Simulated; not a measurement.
# Ab initio melt-quench of GaGeTe5 (119 atoms), part 4 of 5

Aim: cool GaGeTe5 (119 atoms) from the melt with forces from DFT, and see what structure freezes in.

Kohn-Sham DFT, PBE+D3(BJ), PAW (set soft_2, large core), plane waves.

The cell: 17 Ga, 17 Ge and 85 Te. The Brillouin zone is sampled at Γ only, in a cell whose shortest periodic width is 16 Å. No spin–orbit coupling is included.

So far, density (g/cm³): step 5 (structure statistics late in the run) 5.55.

## Step 8: Structure statistics late in the run

The g(r) is a mean over the second half.

Density 5.55 g/cm³, 33.35 Å³ an atom.

Mean of 14 frames. g(r), total and by pair (bins of 0.2 Å):

```csv
r (Å),total,Te-Te,Te-Ga,Te-Ge,Ga-Ga,Ga-Ge,Ge-Ge
2.40,0.08,0.00,0.05,0.00,1.05,0.72,0.92
2.60,1.25,0.02,4.42,1.03,2.33,0.99,2.06
2.80,2.15,1.02,4.17,3.75,0.00,0.00,0.30
3.00,1.34,1.47,0.63,2.25,0.08,0.00,0.08
3.20,0.82,1.00,0.18,1.20,0.15,0.15,0.76
3.40,0.75,0.91,0.23,1.03,0.39,0.46,0.27
3.60,0.85,1.00,0.43,0.84,0.78,1.17,0.96
3.80,1.01,1.08,0.79,0.73,2.52,1.76,1.46
4.00,1.35,1.50,1.27,0.80,2.98,2.02,1.17
4.20,1.46,1.65,1.23,1.14,2.04,1.53,1.65
4.40,1.43,1.68,1.27,1.01,1.67,0.94,1.63
4.60,1.11,1.23,1.04,1.02,0.49,0.77,0.99
4.80,0.93,0.92,0.91,0.96,0.91,0.68,1.45
5.00,0.76,0.69,0.77,0.92,0.63,0.92,0.80
5.20,0.68,0.57,0.70,0.90,0.26,0.82,1.21
5.40,0.68,0.57,0.74,0.83,0.50,0.82,0.94
5.60,0.77,0.72,0.92,0.72,0.55,1.04,0.57
5.80,0.93,0.92,1.00,0.91,0.97,0.99,0.58
6.00,1.04,1.12,0.95,0.90,0.82,1.21,1.02
6.20,1.22,1.24,1.20,1.20,1.26,1.26,0.83
6.40,1.18,1.15,1.29,1.21,1.28,1.14,0.63
6.60,1.08,1.05,1.05,1.21,1.40,0.93,0.57
6.80,1.05,1.02,1.02,1.15,1.12,1.13,0.74
7.00,1.00,1.02,1.02,0.98,0.67,1.07,0.69
7.20,0.97,0.94,0.94,1.08,0.75,1.14,0.81
7.40,0.96,1.00,0.91,0.98,0.51,1.17,0.50
7.60,0.97,0.99,0.93,0.95,0.77,1.34,0.78
7.80,1.00,1.01,1.01,0.98,0.67,1.08,1.14
```

## Step 9: Cell and atoms relaxed

The cell is relaxed with the atoms, since the starting lattice needn't suit this functional.

Contents of input.yaml:

```yaml
crystal:
  lattice:
    - [15.8331, 0.0, 0.0]
    - [0.0, 15.8331, 0.0]
    - [0.0, 0.0, 15.8331]
  atoms:
    - { symbol: Ga, position: [0.77013, 0.30362, 0.84919] }
    - { symbol: Ga, position: [0.86775, 0.288, 0.04955] }
    - { symbol: Ga, position: [0.05191, 0.64125, 0.4688] }
    - { symbol: Ga, position: [0.43465, 0.1814, 0.00305] }
    - { symbol: Ga, position: [0.26206, 0.08623, 0.45156] }
    - { symbol: Ga, position: [0.27855, 0.79891, 0.15294] }
    - { symbol: Ga, position: [0.44962, 0.70683, 0.33309] }
    - { symbol: Ga, position: [0.07712, 0.46202, 0.29402] }
    - { symbol: Ga, position: [0.90015, 0.54374, 0.93772] }
    - { symbol: Ga, position: [0.64387, 0.41188, 0.49369] }
    - { symbol: Ga, position: [0.02385, 0.38828, 0.51389] }
    - { symbol: Ga, position: [0.76688, 0.73214, 0.73501] }
    - { symbol: Ga, position: [0.95498, 0.57379, 0.68064] }
    - { symbol: Ga, position: [0.60809, 0.79383, 0.54347] }
    - { symbol: Ga, position: [0.78327, 0.14993, 0.02904] }
    - { symbol: Ga, position: [0.57582, 0.25862, 0.97703] }
    - { symbol: Ga, position: [0.31066, 0.36087, 0.28565] }
    - { symbol: Ge, position: [0.49636, 0.55955, 0.38141] }
    - { symbol: Ge, position: [0.74632, 0.22273, 0.57178] }
    - { symbol: Ge, position: [0.33597, 0.38205, 0.67282] }
    - { symbol: Ge, position: [0.54043, 0.56214, 0.65703] }
    - { symbol: Ge, position: [0.46116, 0.97227, 0.1184] }
    - { symbol: Ge, position: [0.74554, 0.92591, 0.20477] }
    - { symbol: Ge, position: [0.79553, 0.03945, 0.42004] }
    - { symbol: Ge, position: [0.34317, 0.9063, 0.33403] }
    - { symbol: Ge, position: [0.59271, 0.56238, 0.5004] }
    - { symbol: Ge, position: [0.07586, 0.97976, 0.92598] }
    - { symbol: Ge, position: [0.86533, 0.07315, 0.80938] }
    - { symbol: Ge, position: [0.59654, 0.23672, 0.70732] }
    - { symbol: Ge, position: [0.69293, 0.42362, 0.24777] }
    - { symbol: Ge, position: [0.32304, 0.7361, 0.53399] }
    - { symbol: Ge, position: [0.98792, 0.87774, 0.38578] }
    - { symbol: Ge, position: [0.16892, 0.53238, 0.79926] }
    - { symbol: Ge, position: [0.23109, 0.1522, 0.14909] }
    - { symbol: Te, position: [0.59561, 0.7219, 0.7048] }
    - { symbol: Te, position: [0.0055, 0.14932, 0.39343] }
    - { symbol: Te, position: [0.52907, 0.08689, 0.50592] }
    - { symbol: Te, position: [0.60903, 0.98798, 0.74267] }
    - { symbol: Te, position: [0.18505, 0.96091, 0.68496] }
    - { symbol: Te, position: [0.89854, 0.02087, 0.01062] }
    - { symbol: Te, position: [0.92251, 0.23629, 0.81347] }
    - { symbol: Te, position: [0.57577, 0.43496, 0.95357] }
    - { symbol: Te, position: [0.89382, 0.60738, 0.52102] }
    - { symbol: Te, position: [0.21739, 0.2324, 0.33145] }
    - { symbol: Te, position: [0.22261, 0.47792, 0.20599] }
    - { symbol: Te, position: [0.52553, 0.35113, 0.59666] }
    - { symbol: Te, position: [0.98784, 0.80774, 0.82414] }
    - { symbol: Te, position: [0.88591, 0.68998, 0.29207] }
    - { symbol: Te, position: [0.38831, 0.38285, 0.05019] }
    - { symbol: Te, position: [0.68659, 0.94714, 0.58651] }
    - { symbol: Te, position: [0.73813, 0.79019, 0.1043] }
    - { symbol: Te, position: [0.26434, 0.79032, 0.88327] }
    - { symbol: Te, position: [0.27765, 0.60745, 0.90464] }
    - { symbol: Te, position: [0.44246, 0.23936, 0.80059] }
    - { symbol: Te, position: [0.06594, 0.73243, 0.3276] }
    - { symbol: Te, position: [0.07721, 0.2379, 0.56185] }
    - { symbol: Te, position: [0.94295, 0.91558, 0.68874] }
    - { symbol: Te, position: [0.40215, 0.15233, 0.16606] }
    - { symbol: Te, position: [0.1388, 0.79163, 0.0593] }
    - { symbol: Te, position: [0.89923, 0.07712, 0.27287] }
    - { symbol: Te, position: [0.25117, 0.53599, 0.63383] }
    - { symbol: Te, position: [0.58734, 0.9062, 0.28076] }
    - { symbol: Te, position: [0.9252, 0.6441, 0.07233] }
    - { symbol: Te, position: [0.03805, 0.29278, 0.25821] }
    - { symbol: Te, position: [0.27519, 0.14375, 0.60926] }
    - { symbol: Te, position: [0.54581, 0.73107, 0.19319] }
    - { symbol: Te, position: [0.20687, 0.32134, 0.0741] }
    - { symbol: Te, position: [0.42738, 0.80163, 0.07536] }
    - { symbol: Te, position: [0.0296, 0.26233, 0.98927] }
    - { symbol: Te, position: [0.98195, 0.00196, 0.52358] }
    - { symbol: Te, position: [0.65684, 0.09982, 0.13545] }
    - { symbol: Te, position: [0.46605, 0.31188, 0.22396] }
    - { symbol: Te, position: [0.8549, 0.7839, 0.60145] }
    - { symbol: Te, position: [0.01856, 0.4259, 0.67551] }
    - { symbol: Te, position: [0.375, 0.4549, 0.41607] }
    - { symbol: Te, position: [0.78134, 0.39533, 0.59891] }
    - { symbol: Te, position: [0.40942, 0.84592, 0.78422] }
    - { symbol: Te, position: [0.6423, 0.0787, 0.34424] }
    [... 35 atom lines left out ...]
    - { symbol: Te, position: [0.40684, 0.41483, 0.8733] }
    - { symbol: Te, position: [0.79037, 0.41858, 0.97749] }
    - { symbol: Te, position: [0.01446, 0.95318, 0.23254] }
    - { symbol: Te, position: [0.08611, 0.67986, 0.74656] }
    - { symbol: Te, position: [0.25828, 0.30509, 0.53007] }
    - { symbol: Te, position: [0.4514, 0.26451, 0.46612] }
kpoints:
  mp_grid: { grid: [1, 1, 1] }
hamiltonian:
  xc: pbe
  pseudopotentials: { kind: paw, core: large }
  dispersion: d3bj
scf:
  occupations: { method: fermi_dirac, width: 0.05 }
output:
  forces: true
relax:
  f_tol: 0.05
  max_steps: 150
  cell: {}
```

On the command line:

```bash
dft run input.yaml --threads 32 --pin off --max-ram 143360MiB --backend cuda --events-out ev --progress --plain --runs-dir out
```

Numbers of over 12 decimals in the logs are rounded to 6 here.

The program printed:

```text
[...]
Crystal: 119 atoms, lattice volume = 3969.153 Å³
Basis set: ecut = 420 eV, 77605 PW (Γ), exchange–correlation on 216×216×216 points (8 copies of the dense FFT grid, shifted against one another)
Bands: 604, of which v1, the nominal top of the filled ones, is band 485 counted from 1 (484 counted from 0)
Symmetry: 1 space group operations
[...]
k-points: 1
[...]
SCF iter   1: F=—  HF=-557707.214022 eV  |F-HF|=—  |Δ(HF+E_count)|=         —  Δρ=2.12e-2  dr2=1.01e2  ethr=3.10e-3  ⟨swp⟩=7.0  Hψ=2608  notcnv=0
[...]
SCF iter   2: F=—  HF=-557705.874972 eV  |F-HF|=—  |Δ(HF+E_count)|=    1.34e0  Δρ=1.56e-2  dr2=9.28e1  ethr=3.10e-3  ⟨swp⟩=4.0  Hψ=1223  notcnv=0  defer=71
[...]
SCF iter  12: F=-557694.606190 eV  HF=-557694.606190 eV  |F-HF|=1.35e-8  |Δ(HF+E_count)|=   3.73e-9  Δρ=4.77e-7  dr2=2.33e-8  ethr=1.03e-11  ⟨swp⟩=3.0  Hψ=1495  notcnv=0
[...]
SCF 1 converged in 12 iterations: F = -557694.606190 eV  dr2 = 2.33e-8
[...]
relax step   2: F+E_penalty+E_count = -557697.55985367 eV  Δ(F+E_penalty+E_count) = -2.954e0 eV  max|allowed force component| = 3.740e-1 eV/Å  Δτ_max = 0.1948 Å  P = +0.221 GPa  Ω = 3874.444 Å³  energy of the carried Pulay correction = +1.026e-2 eV  (7 SCF iters, dr2 threshold 1.19e-5 eV, accepted)
[...]
relax step   5: F+E_penalty+E_count = -557698.98452895 eV  Δ(F+E_penalty+E_count) = -1.316e-1 eV  max|allowed force component| = 1.771e-1 eV/Å  Δτ_max = 0.0903 Å  P = -0.018 GPa  Ω = 3860.412 Å³  energy of the carried Pulay correction = +1.180e-2 eV  (6 SCF iters, dr2 threshold 2.68e-6 eV, accepted)
[...]
relax step   8: F+E_penalty+E_count = -557699.17470720 eV  Δ(F+E_penalty+E_count) = -5.924e-2 eV  max|allowed force component| = 1.739e-1 eV/Å  Δτ_max = 0.1171 Å  P = +0.013 GPa  Ω = 3860.298 Å³  energy of the carried Pulay correction = +1.182e-2 eV  (7 SCF iters, dr2 threshold 2.89e-6 eV, accepted)
[...]
relax step  11: F+E_penalty+E_count = -557699.30585225 eV  Δ(F+E_penalty+E_count) = -2.718e-2 eV  max|allowed force component| = 7.966e-2 eV/Å  Δτ_max = 0.0837 Å  P = +0.002 GPa  Ω = 3862.077 Å³  energy of the carried Pulay correction = +1.162e-2 eV  (8 SCF iters, dr2 threshold 4.77e-7 eV, accepted)
[...]
relax step  14: F+E_penalty+E_count = -557699.36064416 eV  Δ(F+E_penalty+E_count) = -1.132e-2 eV  max|allowed force component| = 4.312e-2 eV/Å  Δτ_max = 0.0246 Å  P = -0.000 GPa  Ω = 3859.455 Å³  energy of the carried Pulay correction = +1.191e-2 eV  (7 SCF iters, dr2 threshold 3.70e-7 eV, accepted)
[...]
relax step  15: F+E_penalty+E_count = -557699.34691057 eV  Δ(F+E_penalty+E_count) = +1.373e-2 eV  max|allowed force component| = 4.313e-2 eV/Å  Δτ_max = 0.0000 Å  P = +0.003 GPa  Ω = 3859.455 Å³  stress off target by 1.78e-2 GPa  SCF on the basis re-selected at this cell (its energy is not comparable with the rows above)  (7 SCF iters)
basis re-selected at this cell: Δ(F+E_penalty+E_count) = +1.373e-2 eV, ΔP = +0.003 GPa vs the last step (what re-selecting the basis moved, of the pressure what is left beyond the Pulay correction that the steps carried, after the strain that the cell walked since its last selection, [...]
dispersion: the relaxed geometry stands within reach of a switch of an atom's C6, across which e_disp changes (each atom's share, over what another start of this relaxation can change, counted as every distance, since the cell relaxes too: site 22 (Ge), [...]
SCF converged after 7 iterations
Free energy (F): -557699.346911 eV
[...]
Internal energy: -557699.215930 eV  (E = F + TS)
E sigma→0 (E₀):  -557699.281420 eV
Entropy (-TS):   -0.130981 eV (-1.101 meV/atom)
Fermi energy:    5.724862 eV
[...]
--- Forces (eV/Å), atoms counted from 1 ---
[... 119 lines of forces left out ...]
  max |Σ_I F_I| component: 2.40e-6 eV/Å
--- Stress (GPa, compression-positive) ---
        0.000598      -0.005873       0.002595
       -0.005873       0.000373      -0.011133
        0.002595      -0.011133       0.008042
  P = ⅓ Tr σ = 0.0030 GPa (0.030 kbar)
--- Band table (eV) ---
[... left out ...]
--- Relaxed structure (14 steps of the walk, 14 accepted, 1 SCFs on fresh bases) ---
  F+E_penalty+E_count = -557699.34691057 eV   max|allowed force component| = 4.313e-2 eV/Å   (the final SCF, on the basis selected at the relaxed cell)
  cell:  # Å, volume = 3859.4553 Å³
    - [15.919921, -0.154204, -0.163008]
    - [-0.154204, 15.724074, 0.164727]
    - [-0.163008, 0.164727, 15.422541]
  atoms:
[... 119 atom lines left out ...]
```

Run time: 19 s. Hardware: 1 × NVIDIA GB200 with 32 threads of Arm Neoverse V2, shared host; peak memory 2 GiB; 1.7 min of CPU time.

That memory is the host's.

The program notes that the band table was not solved further than the SCF left it. Further notices: relaxed geometry near dispersion switch.

Relaxation path:

```csv
step,energy less that of the first step (eV),largest force component (eV/Å),pressure (GPa),volume (Å³)
1,0.0000,0.9248,-0.63,3969.15
2,-2.9537,0.3740,0.22,3874.44
3,-3.9002,0.2341,-0.08,3885.12
4,-4.2467,0.2072,0.05,3860.00
5,-4.3783,0.1771,-0.02,3860.41
6,-4.4401,0.1863,-0.02,3862.09
7,-4.5093,0.2150,0.01,3858.75
8,-4.5685,0.1739,0.01,3860.30
9,-4.6264,0.0935,0.00,3863.07
10,-4.6725,0.0874,-0.01,3863.71
11,-4.6997,0.0797,0.00,3862.08
12,-4.7264,0.0553,-0.01,3861.92
13,-4.7431,0.0769,0.00,3859.50
14,-4.7545,0.0431,0.00,3859.45
15*,-4.7407,0.0431,0.00,3859.45
```

Relaxation steps marked * repeat the geometry before them on a plane-wave basis chosen anew for their cell, so energy and pressure can jump there.

```csv
cell as run,before,after,change
a (Å),15.833,15.922,+0.6 %
b (Å),15.833,15.726,-0.7 %
c (Å),15.833,15.424,-2.6 %
α (°),90.00,88.78,-1.4 %
β (°),90.00,91.20,+1.3 %
γ (°),90.00,91.12,+1.2 %
volume (Å³/atom),33.35,32.43,-2.8 %
```

The atoms that moved most (Å, as changes of fractional coordinates times the final cell):

```csv
atom,dx,dy,dz,length
Ga4,0.183,-0.064,-0.729,0.754
Te37,0.575,0.121,0.108,0.597
Te103,-0.229,-0.474,0.219,0.570
Te68,-0.033,-0.463,-0.314,0.560
Te47,0.279,0.148,0.441,0.542
Ge22,0.044,-0.425,-0.312,0.529
Te89,-0.058,-0.413,-0.258,0.491
Te119,0.118,-0.434,-0.101,0.461
```

The relaxation changed the energy by -39.8 meV/atom, and atoms moved by 0.30 Å r.m.s., 0.75 Å at most.

## Step 10: Distances and neighbours after relaxation

Density 5.71 g/cm³, 32.43 Å³ an atom.

Pair distribution functions g(r), in bins of 0.2 Å:

```csv
r (Å),total,Te-Te,Te-Ga,Te-Ge,Ga-Ga,Ga-Ge,Ge-Ge
2.40,0.14,0.00,0.00,0.00,1.74,1.77,1.74
2.60,1.54,0.00,6.61,0.61,1.67,0.00,1.54
2.80,2.05,0.99,2.55,5.02,0.00,0.00,0.00
3.00,1.32,1.89,0.00,1.66,0.00,0.00,1.12
3.20,0.59,0.79,0.00,0.94,0.00,0.00,0.00
3.40,0.67,0.84,0.09,1.00,0.00,0.47,0.00
3.60,0.84,1.08,0.41,0.57,0.85,1.62,0.00
3.80,1.19,1.18,0.58,1.11,5.08,2.18,2.25
4.00,1.25,1.38,1.59,0.67,2.04,0.65,0.64
4.20,1.55,1.66,1.56,0.97,1.88,2.40,2.47
4.40,1.55,1.90,1.38,1.05,1.12,1.38,0.57
4.60,1.14,1.23,0.96,1.21,1.01,0.49,1.50
4.80,0.89,0.78,1.07,1.01,0.00,0.68,1.89
5.00,0.71,0.59,0.64,0.97,0.85,1.06,0.82
5.20,0.52,0.42,0.59,0.75,0.00,0.19,1.19
5.40,0.71,0.68,0.77,0.69,0.36,1.10,0.36
5.60,0.77,0.61,0.92,0.95,1.01,1.02,1.00
5.80,0.90,0.87,1.01,0.82,0.93,0.93,0.94
6.00,1.08,1.09,1.15,0.88,1.49,1.17,1.18
6.20,1.34,1.43,1.30,1.43,0.27,1.12,0.27
6.40,1.15,1.20,1.06,1.07,1.05,1.43,1.04
6.60,0.97,1.13,0.69,0.80,2.42,0.73,0.25
6.80,1.15,1.06,1.22,1.25,0.91,1.72,0.91
7.00,0.98,0.92,1.17,1.13,0.65,0.43,0.43
7.20,1.02,0.93,0.88,1.29,0.61,1.33,1.42
7.40,0.90,0.96,0.87,0.85,0.19,1.16,0.38
7.60,1.00,0.98,0.92,1.12,0.56,1.29,0.74
```

(Continued in part 5 of 5.)

[Logs are printed without paths, hosts, clocks, repeated set-up lines and the standing remarks that a program may print on its own settings, such as how far it seeks lower states.]

[Hosts, paths, dates, database ids (printed as entryN), source tags and the programs' standing remarks are cut or masked in the printed files.]
